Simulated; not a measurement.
# W2NOS MXene bilayer (AA) in a perpendicular field, part 3 of 4

Aim: how the W2NOS MXene bilayer (AA) screens a field along its normal, and what the field does to its bands. A positive field points along +c.

Plane-wave DFT, PBE-D3(BJ), built-in PAW.

So far. Step 6 (Atoms held, field 0.15 V/Å): The dipole is 0.0459 e·Å, 0.0971 e·Å from its value without field. Step 7 (Single point, field 0.25 V/Å): The dipole is 0.111 e·Å, 0.162 e·Å from its value without field.

### Step 8. Single point, field -0.25 V/Å

input.yaml

```yaml
crystal:
  lattice:
    - [2.9206247241, 0.0, 0.0]
    - [-1.4603123621, 2.529335206, 0.0]
    - [0.0, 0.0, 32.2758152906]
  atoms:
    - { symbol: S, position: [0.3333333333, 0.6666666667, 0.278846558] }
    - { symbol: W, position: [0.6666666667, 0.3333333333, 0.330731423] }
    - { symbol: "N", position: [0.0, 0.0, 0.3784760756] }
    - { symbol: W, position: [0.3333333333, 0.6666666667, 0.4200183988] }
    - { symbol: O, position: [0.6666666667, 0.3333333333, 0.4574871574] }
    - { symbol: S, position: [0.3333333333, 0.6666666667, 0.5429840508] }
    - { symbol: W, position: [0.6666666667, 0.3333333333, 0.5948268684] }
    - { symbol: "N", position: [0.0, 0.0, 0.6425316887] }
    - { symbol: W, position: [0.3333333333, 0.6666666667, 0.6840309572] }
    - { symbol: O, position: [0.6666666667, 0.3333333333, 0.721153442] }
kpoints:
  mp_grid: { grid: [18, 18, 1] }
  band_path:
    path: [[0, 0, 0], [0.5, 0, 0], [0.33333333, 0.33333333, 0], [0, 0, 0]]
    npoints: 16
hamiltonian:
  xc: pbe
  dispersion: d3bj
scf:
  occupations: { method: fermi_dirac, width: 0.05 }
  convergence: { dr2_threshold: 1.0e-10 }
efield:
  axis: 3
  dipole_correction: true
  ramp_position: 0.9492
  ramp_width: 0.0895
  amplitude: -0.25
output:
  dos: { projected: true, e_range: [-6, 5] }
  bader: true
  write_potential: true
  write_density: true
  volumetric_format: npy
  elf: true
```

On the command line:

```
> dft run input.yaml --threads 4 --pin off --max-ram 12288MiB --backend cpu --events-out ev --progress --plain --runs-dir out
```

Numbers of over 12 decimals in the logs are rounded to 6 here.

Log:

```text
[...]
Crystal: 10 atoms, lattice volume = 238.429 Å³
Basis set: ecut = 420 eV, 4631 PW (Γ)
Bands: 55, of which v1, the nominal top of the filled ones, is band 45 counted from 1 (44 counted from 0)
Symmetry: 6 space group operations
[...]
k-points: 37 of 324 (time reversal used)
[...]
--- Bader charges: 10 sites ---
  site symbol  charge [e]  shift [e]
     0      S     -0.6146     0.0028
     1      W      1.3275     0.0042
     2      N     -1.5969     0.0027
     3      W      1.9474     0.0016
     4      O     -1.1003     0.0002
     5      S     -0.5796     0.0029
     6      W      1.3286     0.0043
     7      N     -1.5992     0.0027
     8      W      1.9681     0.0015
     9      O     -1.0811     0.0002
  estimated error of the sums over rays = 4.8e-4 e
[key lines of the parts left out:]
SCF converged after 13 iterations
Free energy (F): -45249.947205 eV
Fermi energy:    5.869852 eV
Dipole field:    D = -0.161598 V/Å  (p = -0.212928 e·Å, saw-weighted, corrected)
```

The job ended after 53 s (4 threads of Arm Neoverse V1, shared host; peak memory 0.92 GiB; 3.4 min of CPU time).

The dipole is -0.213 e·Å, -0.162 e·Å from its value without field.

### Step 9. Response, atoms held

This step: plane-wave DFT, PBE-D3(BJ), built-in PAW; response to a field along the normal, atoms held.

The dipoles give the slope, and the difference of two potentials shows where the field is screened.

Numbers from this step:

```
equivalent conductor thickness p/(ε₀AE) : 15.85 Å
distance between the outer atoms        : 14.28 Å
```

Dipole of the cell against applied field:

```
applied field (V/Å)  dipole of the cell (e·Å)
             -0.250                    -0.213
             -0.030                   -0.0706
              0.000                   -0.0512
              0.030                   -0.0318
              0.150                    0.0459
              0.250                     0.111
```

Local field over the applied field, running mean. From the potentials at -0.03 and 0.03 V/Å; running mean over 2.5 Å. Table of local field over applied field by z:

z (Å), local field over applied field and a bar from the least value:
```
        5      0.996 ##############################
        6      0.967 #############################
        7      0.805 ########################
        8      0.469 ##############
        9      0.154 #####
       10      0.034 #
       11      0.018 #
       12     -0.004 
       13      0.000 
       14      0.000 
       15      0.000 
       16      0.000 
       17     -0.001 
       18     -0.002 
       19     -0.003 
       20     -0.005 
       21      0.005 
       22      0.049 ##
       23      0.231 #######
       24      0.571 #################
       25      0.877 ##########################
       26      0.987 ##############################
       27      0.999 ##############################
       28      1.000 ##############################
```

Electrons, planar mean, per unit field. Induced electron density against z:

z (Å), induced electron density (e/Å³ per V/Å) and a bar from the least value:
```
      4.5    0.00000 ###############
      5.0    0.00002 ###############
      5.5    0.00005 ###############
      6.0    0.00015 ################
      6.5    0.00043 #################
      7.0    0.00111 ####################
      7.5    0.00250 #########################
      8.0    0.00363 ##############################
      8.5    0.00178 ######################
      9.0    0.00115 ####################
      9.5    0.00021 ################
     10.0   -0.00108 ###########
     10.5    0.00094 ###################
     11.0    0.00027 ################
     11.5   -0.00024 ##############
     12.0    0.00006 ###############
     12.5   -0.00001 ###############
     13.0    0.00002 ###############
     13.5   -0.00001 ###############
     14.0   -0.00003 ###############
     14.5    0.00004 ###############
     15.0   -0.00001 ###############
     15.5    0.00001 ###############
     16.0    0.00000 ###############
     16.5    0.00000 ###############
     17.0    0.00000 ###############
     17.5    0.00004 ###############
     18.0   -0.00001 ###############
     18.5    0.00001 ###############
     19.0    0.00002 ###############
     19.5   -0.00006 ###############
     20.0    0.00007 ################
     20.5    0.00009 ################
     21.0   -0.00007 ###############
     21.5   -0.00016 ###############
     22.0   -0.00078 ############
     22.5    0.00025 ################
     23.0   -0.00208 #######
     23.5   -0.00222 ######
     24.0   -0.00375 
     24.5   -0.00175 ########
     25.0   -0.00059 #############
     25.5   -0.00018 ###############
     26.0   -0.00005 ###############
     26.5   -0.00001 ###############
     27.0    0.00000 ###############
     27.5    0.00000 ###############
     28.0    0.00000 ###############
```

By hand: between -0.03 and 0.03 V/Å the dipole changes by 0.03883 e·Å, a slope of 0.6472 e·Å²/V. A perfect conductor of thickness t has p = ε₀AEt, so t = 180.95 × 0.6472 / 7.387 = 15.85 Å (e/ε₀ = 180.95 V·Å, A in Å²).

The induced dipole is that of a conductor 15.85 Å thick.

### Step 10. Relaxing in the field, field 0.1 V/Å

This step: plane-wave DFT, PBE-D3(BJ), built-in PAW.

Now the atoms may follow the field. A weak field makes forces of meV/Å to tens of meV/Å, so the force tolerance is set well below the usual one.

Changes to input.yaml since step 8:

```diff
@@ -17,6 +17,3 @@
 kpoints:
-  mp_grid: { grid: [18, 18, 1] }
-  band_path:
-    path: [[0, 0, 0], [0.5, 0, 0], [0.33333333, 0.33333333, 0], [0, 0, 0]]
-    npoints: 16
+  mp_grid: { grid: [12, 12, 1] }
 hamiltonian:
@@ -32,6 +29,7 @@
   ramp_width: 0.0895
-  amplitude: -0.25
+  amplitude: 0.1
+relax:
+  f_tol: 0.001
+  max_steps: 60
 output:
-  dos: { projected: true, e_range: [-6, 5] }
-  bader: true
   write_potential: true
@@ -39,2 +37 @@
   volumetric_format: npy
-  elf: true
```

Log:

```text
[...]
Crystal: 10 atoms, lattice volume = 238.429 Å³
Basis set: ecut = 420 eV, 4631 PW (Γ), exchange–correlation on 40×40×432 points (8 copies of the dense FFT grid, shifted against one another)
Bands: 55, of which v1, the nominal top of the filled ones, is band 45 counted from 1 (44 counted from 0)
Symmetry: 6 space group operations
[...]
k-points: 19 of 144 (time reversal used)
[...]
SCF iter   1: F=—  HF=-45256.197211 eV  |F-HF|=—  |Δ(HF+E_count)|=         —  Δρ=9.56e-2  dr2=2.61e1  ethr=3.10e-3  p=0.066 e·Å  D=5.04e-2 V/Å  ΔV_dip=-1.63 eV  dr2_dipole=9.33e-2  V_vac-E_F(+/−)=6.94/5.69 eV  ⟨swp⟩=8.6  Hψ=5291  notcnv=0
[...]
SCF iter  12: F=-45249.929648 eV  HF=-45249.929648 eV  |F-HF|=1.67e-9  |Δ(HF+E_count)|=   1.13e-8  Δρ=1.27e-7  dr2=2.89e-11  ethr=1.00e-12  p=0.013 e·Å  D=9.92e-3 V/Å  ΔV_dip=-0.32 eV  dr2_dipole=3.70e-12  V_vac-E_F(+/−)=6.79/4.23 eV  ⟨swp⟩=7.6  Hψ=7562  notcnv=0
SCF 1 converged in 12 iterations: F = -45249.929648 eV  dr2 = 2.89e-11
[...]
relax step   1: F+E_penalty+E_count = -45249.92964784 eV  Δ(F+E_penalty+E_count) = +0.000e0 eV  max|allowed force component| = 3.043e-2 eV/Å  Δτ_max = 0.0000 Å  (12 SCF iters, accepted)
[...]
SCF iter   8: F=-45249.929673 eV  HF=-45249.929673 eV  |F-HF|=9.46e-11  |Δ(HF+E_count)|=   6.92e-9  Δρ=1.17e-7  dr2=5.51e-11  ethr=1.00e-12  p=0.014 e·Å  D=1.03e-2 V/Å  ΔV_dip=-0.33 eV  dr2_dipole=4.77e-12  V_vac-E_F(+/−)=6.78/4.23 eV  ⟨swp⟩=7.9  Hψ=7835  notcnv=0
SCF 2 converged in 8 iterations: F = -45249.929673 eV  dr2 = 5.51e-11
relax step   2: F+E_penalty+E_count = -45249.92967340 eV  Δ(F+E_penalty+E_count) = -2.557e-5 eV  max|allowed force component| = 4.772e-3 eV/Å  Δτ_max = 0.0034 Å  (8 SCF iters, accepted)
SCF iter   1: F=—  HF=-45249.929412 eV  |F-HF|=—  |Δ(HF+E_count)|=         —  Δρ=2.04e-4  dr2=8.44e-5  ethr=8.03e-7  p=0.014 e·Å  D=1.03e-2 V/Å  ΔV_dip=-0.33 eV  dr2_dipole=4.28e-6  V_vac-E_F(+/−)=6.78/4.23 eV  ⟨swp⟩=2.2  Hψ=1939  notcnv=0  defer=38
[...]
SCF iter   8: F=-45249.929678 eV  HF=-45249.929678 eV  |F-HF|=8.73e-11  |Δ(HF+E_count)|=  5.24e-10  Δρ=5.45e-8  dr2=1.95e-11  ethr=1.00e-12  p=0.014 e·Å  D=1.03e-2 V/Å  ΔV_dip=-0.33 eV  dr2_dipole=3.32e-12  V_vac-E_F(+/−)=6.78/4.23 eV  ⟨swp⟩=9.4  Hψ=6962  notcnv=0
SCF 3 converged in 8 iterations: F = -45249.929678 eV  dr2 = 1.95e-11
relax step   3: F+E_penalty+E_count = -45249.92967773 eV  Δ(F+E_penalty+E_count) = -4.325e-6 eV  max|allowed force component| = 1.245e-3 eV/Å  Δτ_max = 0.0020 Å  (8 SCF iters, accepted)
SCF iter   1: F=—  HF=-45249.929391 eV  |F-HF|=—  |Δ(HF+E_count)|=         —  Δρ=2.43e-5  dr2=1.72e-6  ethr=1.22e-8  p=0.014 e·Å  D=1.03e-2 V/Å  ΔV_dip=-0.33 eV  dr2_dipole=3.75e-7  V_vac-E_F(+/−)=6.78/4.23 eV  ⟨swp⟩=2.1  Hψ=1936  notcnv=0  defer=38
[...]
SCF iter   6: F=-45249.929678 eV  HF=-45249.929678 eV  |F-HF|=9.46e-11  |Δ(HF+E_count)|=  5.75e-10  Δρ=7.24e-8  dr2=3.38e-11  ethr=1.00e-12  p=0.014 e·Å  D=1.03e-2 V/Å  ΔV_dip=-0.33 eV  dr2_dipole=8.86e-12  V_vac-E_F(+/−)=6.78/4.23 eV  ⟨swp⟩=9.7  Hψ=7036  notcnv=0
SCF 4 converged in 6 iterations: F = -45249.929678 eV  dr2 = 3.38e-11
relax step   4: F+E_penalty+E_count = -45249.92967786 eV  Δ(F+E_penalty+E_count) = -1.366e-7 eV  max|allowed force component| = 6.169e-4 eV/Å  Δτ_max = 0.0002 Å  (6 SCF iters, accepted)
[...]
the band table was solved once a step of the walk had ended and its energy, with any forces and stress, was formed, with the checks that follow a solve (5843 applications of the Hamiltonian). They found nothing against the state; the energy, forces and stress were not computed again (output.eigenvalues in the input reference)
[...]
SCF converged after 6 iterations
Free energy (F): -45249.929678 eV
[...]
Internal energy: -45249.895622 eV  (E = F + TS)
E sigma→0 (E₀):  -45249.912650 eV
Entropy (-TS):   -0.034056 eV (-3.406 meV/atom)
Fermi energy:    5.814703 eV
Dipole field:    D = 0.010320 V/Å  (p = 0.013598 e·Å, saw-weighted, corrected)
Work function:   not extracted (applied field tilts the vacuum); planar V_es + V_field profile in the machine report
[...]
--- Forces (eV/Å), atoms counted from 1 ---
  atom   1  S     -0.00000000    -0.00000000    -0.00015412
  atom   2  W     -0.00000000     0.00000000     0.00025502
  atom   3  N      0.00000000    -0.00000000     0.00003672
  atom   4  W      0.00000000    -0.00000000    -0.00010068
  atom   5  O     -0.00000000    -0.00000000    -0.00005816
  atom   6  S     -0.00000000    -0.00000000     0.00024590
  atom   7  W     -0.00000000     0.00000000    -0.00061651
  atom   8  N      0.00000000    -0.00000000     0.00041575
  atom   9  W      0.00000000    -0.00000000     0.00000563
  atom  10  O     -0.00000000    -0.00000000    -0.00002610
  max |Σ_I F_I| component: 3.45e-6 eV/Å
--- Band table (eV; the first three rows and the last of 19) ---
  k-point 0: bands = [... 41 lower, 4.1526, 5.2529, 5.2529, 5.2768, 5.2768, 5.9756, 5.9756, 6.0050, ... 6 higher]
  k-point 1: bands = [... 41 lower, 4.1067, 5.2350, 5.2802, 5.5072, 5.5538, 5.8149, 5.8586, 6.0564, ... 6 higher]
  k-point 2: bands = [... 41 lower, 3.9767, 4.9435, 5.1018, 5.5322, 5.6043, 5.6901, 5.7332, 6.5491, ... 6 higher]
  k-point 18: bands = [... 41 lower, 5.4557, 5.8198, 5.8781, 6.6017, 6.6365, 6.7113, 6.7589, 6.8779, ... 6 higher]
--- Relaxed structure (4 steps of the walk, 4 accepted, 0 SCFs on fresh bases) ---
  F+E_penalty+E_count = -45249.92967786 eV   max|allowed force component| = 6.169e-4 eV/Å
  atoms:
    - { symbol: S, position: [0.333333, 0.666667, 0.278799] }
    - { symbol: W, position: [0.666667, 0.333333, 0.330676] }
    - { symbol: N, position: [0, 0, 0.378425] }
    - { symbol: W, position: [0.333333, 0.666667, 0.419974] }
    - { symbol: O, position: [0.666667, 0.333333, 0.457440] }
    - { symbol: S, position: [0.333333, 0.666667, 0.543032] }
    - { symbol: W, position: [0.666667, 0.333333, 0.594879] }
    - { symbol: N, position: [0, 0, 0.642594] }
    - { symbol: W, position: [0.333333, 0.666667, 0.684099] }
    - { symbol: O, position: [0.666667, 0.333333, 0.721168] }
```

The job ended after 27 s (4 threads; peak memory 0.67 GiB; 1.7 min of CPU time).

No atom moved by 0.005 Å in the relaxation.

This step gave:

| Item | Value |
| --- | --- |
| energy at zero smearing | -45249.9126 eV |
| dipole along the normal | 0.01360 e·Å |

The relaxation took 4 steps and lowered the energy by 3.0e-5 eV; the largest force on the free atoms ends at 6.2e-4 eV/Å.

The dipole is 0.0136 e·Å, 0.0648 e·Å from its value without field.

### Step 11. Field on, atoms free, field -0.1 V/Å

The opposite sign, again from the field-free geometry; the difference of the two cancels what relaxes without a field.

Changes to input.yaml since step 10:

```diff
@@ -29,3 +29,3 @@
   ramp_width: 0.0895
-  amplitude: 0.1
+  amplitude: -0.1
 relax:
```

Log:

```text
[...]
Crystal: 10 atoms, lattice volume = 238.429 Å³
Basis set: ecut = 420 eV, 4631 PW (Γ), exchange–correlation on 40×40×432 points (8 copies of the dense FFT grid, shifted against one another)
Bands: 55, of which v1, the nominal top of the filled ones, is band 45 counted from 1 (44 counted from 0)
Symmetry: 6 space group operations
[...]
- { symbol: N, position: [0, 0, 0.378433] }
    - { symbol: W, position: [0.333333, 0.666667, 0.419970] }
    - { symbol: O, position: [0.666667, 0.333333, 0.457440] }
    - { symbol: S, position: [0.333333, 0.666667, 0.543021] }
    - { symbol: W, position: [0.666667, 0.333333, 0.594867] }
    - { symbol: N, position: [0, 0, 0.642564] }
    - { symbol: W, position: [0.333333, 0.666667, 0.684061] }
    - { symbol: O, position: [0.666667, 0.333333, 0.721232] }
[key lines of the parts left out:]
SCF converged after 7 iterations
Free energy (F): -45249.939986 eV
Fermi energy:    5.815763 eV
Dipole field:    D = -0.088544 V/Å  (p = -0.116669 e·Å, saw-weighted, corrected)
```

Run time: 27 s. Hardware: 4 threads; peak memory 0.67 GiB; 1.7 min of CPU time.

No atom moved by 0.005 Å in the relaxation.

This step gave:

```
energy at zero smearing : -45249.9231 eV
dipole along the normal : -0.1167 e·Å
```

The relaxation took 4 steps and lowered the energy by 2.6e-5 eV; the largest force on the free atoms ends at 5.0e-4 eV/Å.

The dipole is -0.117 e·Å, -0.0655 e·Å from its value without field.

### Step 12. Response, atoms relaxed

This step: plane-wave DFT, PBE-D3(BJ), built-in PAW; response to a field along the normal, atoms relaxed.

The same analysis on the two relaxed runs holds the ionic part too; their mesh is coarser, so small differences from the held value can come from that.

Numbers from this step:

```
equivalent conductor thickness p/(ε₀AE) : 15.95 Å
```

The dipole of the cell by applied field:

```
applied field (V/Å)  dipole of the cell (e·Å)
            -0.1000                    -0.117
             0.1000                    0.0136
```

Local field over the applied field, running mean. From the potentials at -0.1 and 0.1 V/Å; running mean over 2.5 Å. Local field over applied field against z:

z (Å), local field over applied field and a bar from the least value:
```
      4.5      0.999 ##############################
      5.0      0.996 ##############################
      5.5      0.988 ##############################
      6.0      0.967 #############################
      6.5      0.912 ############################
      7.0      0.801 #########################
      7.5      0.643 #####################
      8.0      0.464 ################
      8.5      0.268 ###########
      9.0      0.124 #######
      9.5      0.083 ######
     10.0      0.071 ######
     10.5      0.033 #####
     11.0      0.049 #####
     11.5      0.054 #####
     12.0     -0.004 ####
     12.5     -0.039 ###
     13.0     -0.017 ###
     13.5     -0.012 ####
     14.0     -0.016 ###
     14.5     -0.003 ####
     15.0      0.010 ####
     15.5      0.024 ####
     16.0      0.015 ####
     16.5      0.005 ####
     17.0      0.007 ####
     17.5      0.018 ####
     18.0     -0.012 ####
     18.5     -0.024 ###
     19.0      0.025 #####
     19.5      0.007 ####
     20.0      0.004 ####
     20.5      0.036 #####
     21.0     -0.021 ###
     21.5     -0.148 
     22.0     -0.020 ###
     22.5      0.103 #######
     23.0      0.155 ########
     23.5      0.390 ##############
     24.0      0.665 #####################
     24.5      0.749 #######################
     25.0      0.813 #########################
     25.5      0.947 #############################
     26.0      0.986 ##############################
     26.5      0.996 ##############################
     27.0      0.999 ##############################
     27.5      1.000 ##############################
     28.0      1.000 ##############################
```

The induced electron density oscillates, so the rows of the table below give means over windows of 1 Å about each position, cut where the curve ends. Its maxima inside the range that stand out by 2 % of the span (Å: e/Å³ per V/Å): 8.1: 0.00379, 10.2: 0.00570, 12.0: 2.1e-4, 14.0: 0.00128, 18.1: 7.8e-5, 19.7: 0.00274, 21.1: 0.00162, 22.7: 0.0216. Its minima: 8.8: 0.00105, 11.2: -0.00651, 13.0: -0.00200, 16.9: -9.6e-4, 18.7: -0.00351, 20.3: -0.00419, 21.7: -0.0101, 23.6: -0.0184.

Electrons, planar mean, per unit field. Table of induced electron density by z; means over each step:

| z (Å) | induced electron density (e/Å³ per V/Å) |
| --- | --- |
| 5 | 2.1e-5 |
| 6 | 1.8e-4 |
| 7 | 0.00126 |
| 8 | 0.00321 |
| 9 | 0.00150 |
| 10 | 0.00335 |
| 11 | -0.00271 |
| 12 | -6.6e-4 |
| 13 | -0.00151 |
| 14 | 7.1e-4 |
| 15 | 9.8e-5 |
| 16 | -2.0e-4 |
| 17 | -6.1e-4 |
| 18 | -4.6e-4 |
| 19 | -0.00109 |
| 20 | -5.8e-4 |
| 21 | -0.00193 |
| 22 | -3.9e-4 |
| 23 | 0.0110 |
| 24 | -0.0102 |
| 25 | -8.9e-4 |
| 26 | -6.8e-5 |
| 27 | -5.0e-6 |
| 28 | -5.1e-7 |

The induced dipole is that of a conductor 15.95 Å thick.

(Part 3 of 4 ends here.)

[Logs are printed without paths, hosts, clocks, repeated set-up lines and the standing remarks that a program may print on its own settings, such as how far it seeks lower states.]

[Hosts, paths, dates, database ids (printed as entryN), source tags and the programs' standing remarks are cut or masked in the printed files.]

[Maps of the electrostatic potential energy from the program leave out the sawtooth potential of an applied field or a dipole correction, so their vacuum need not be flat; planar profiles and work functions include it.]
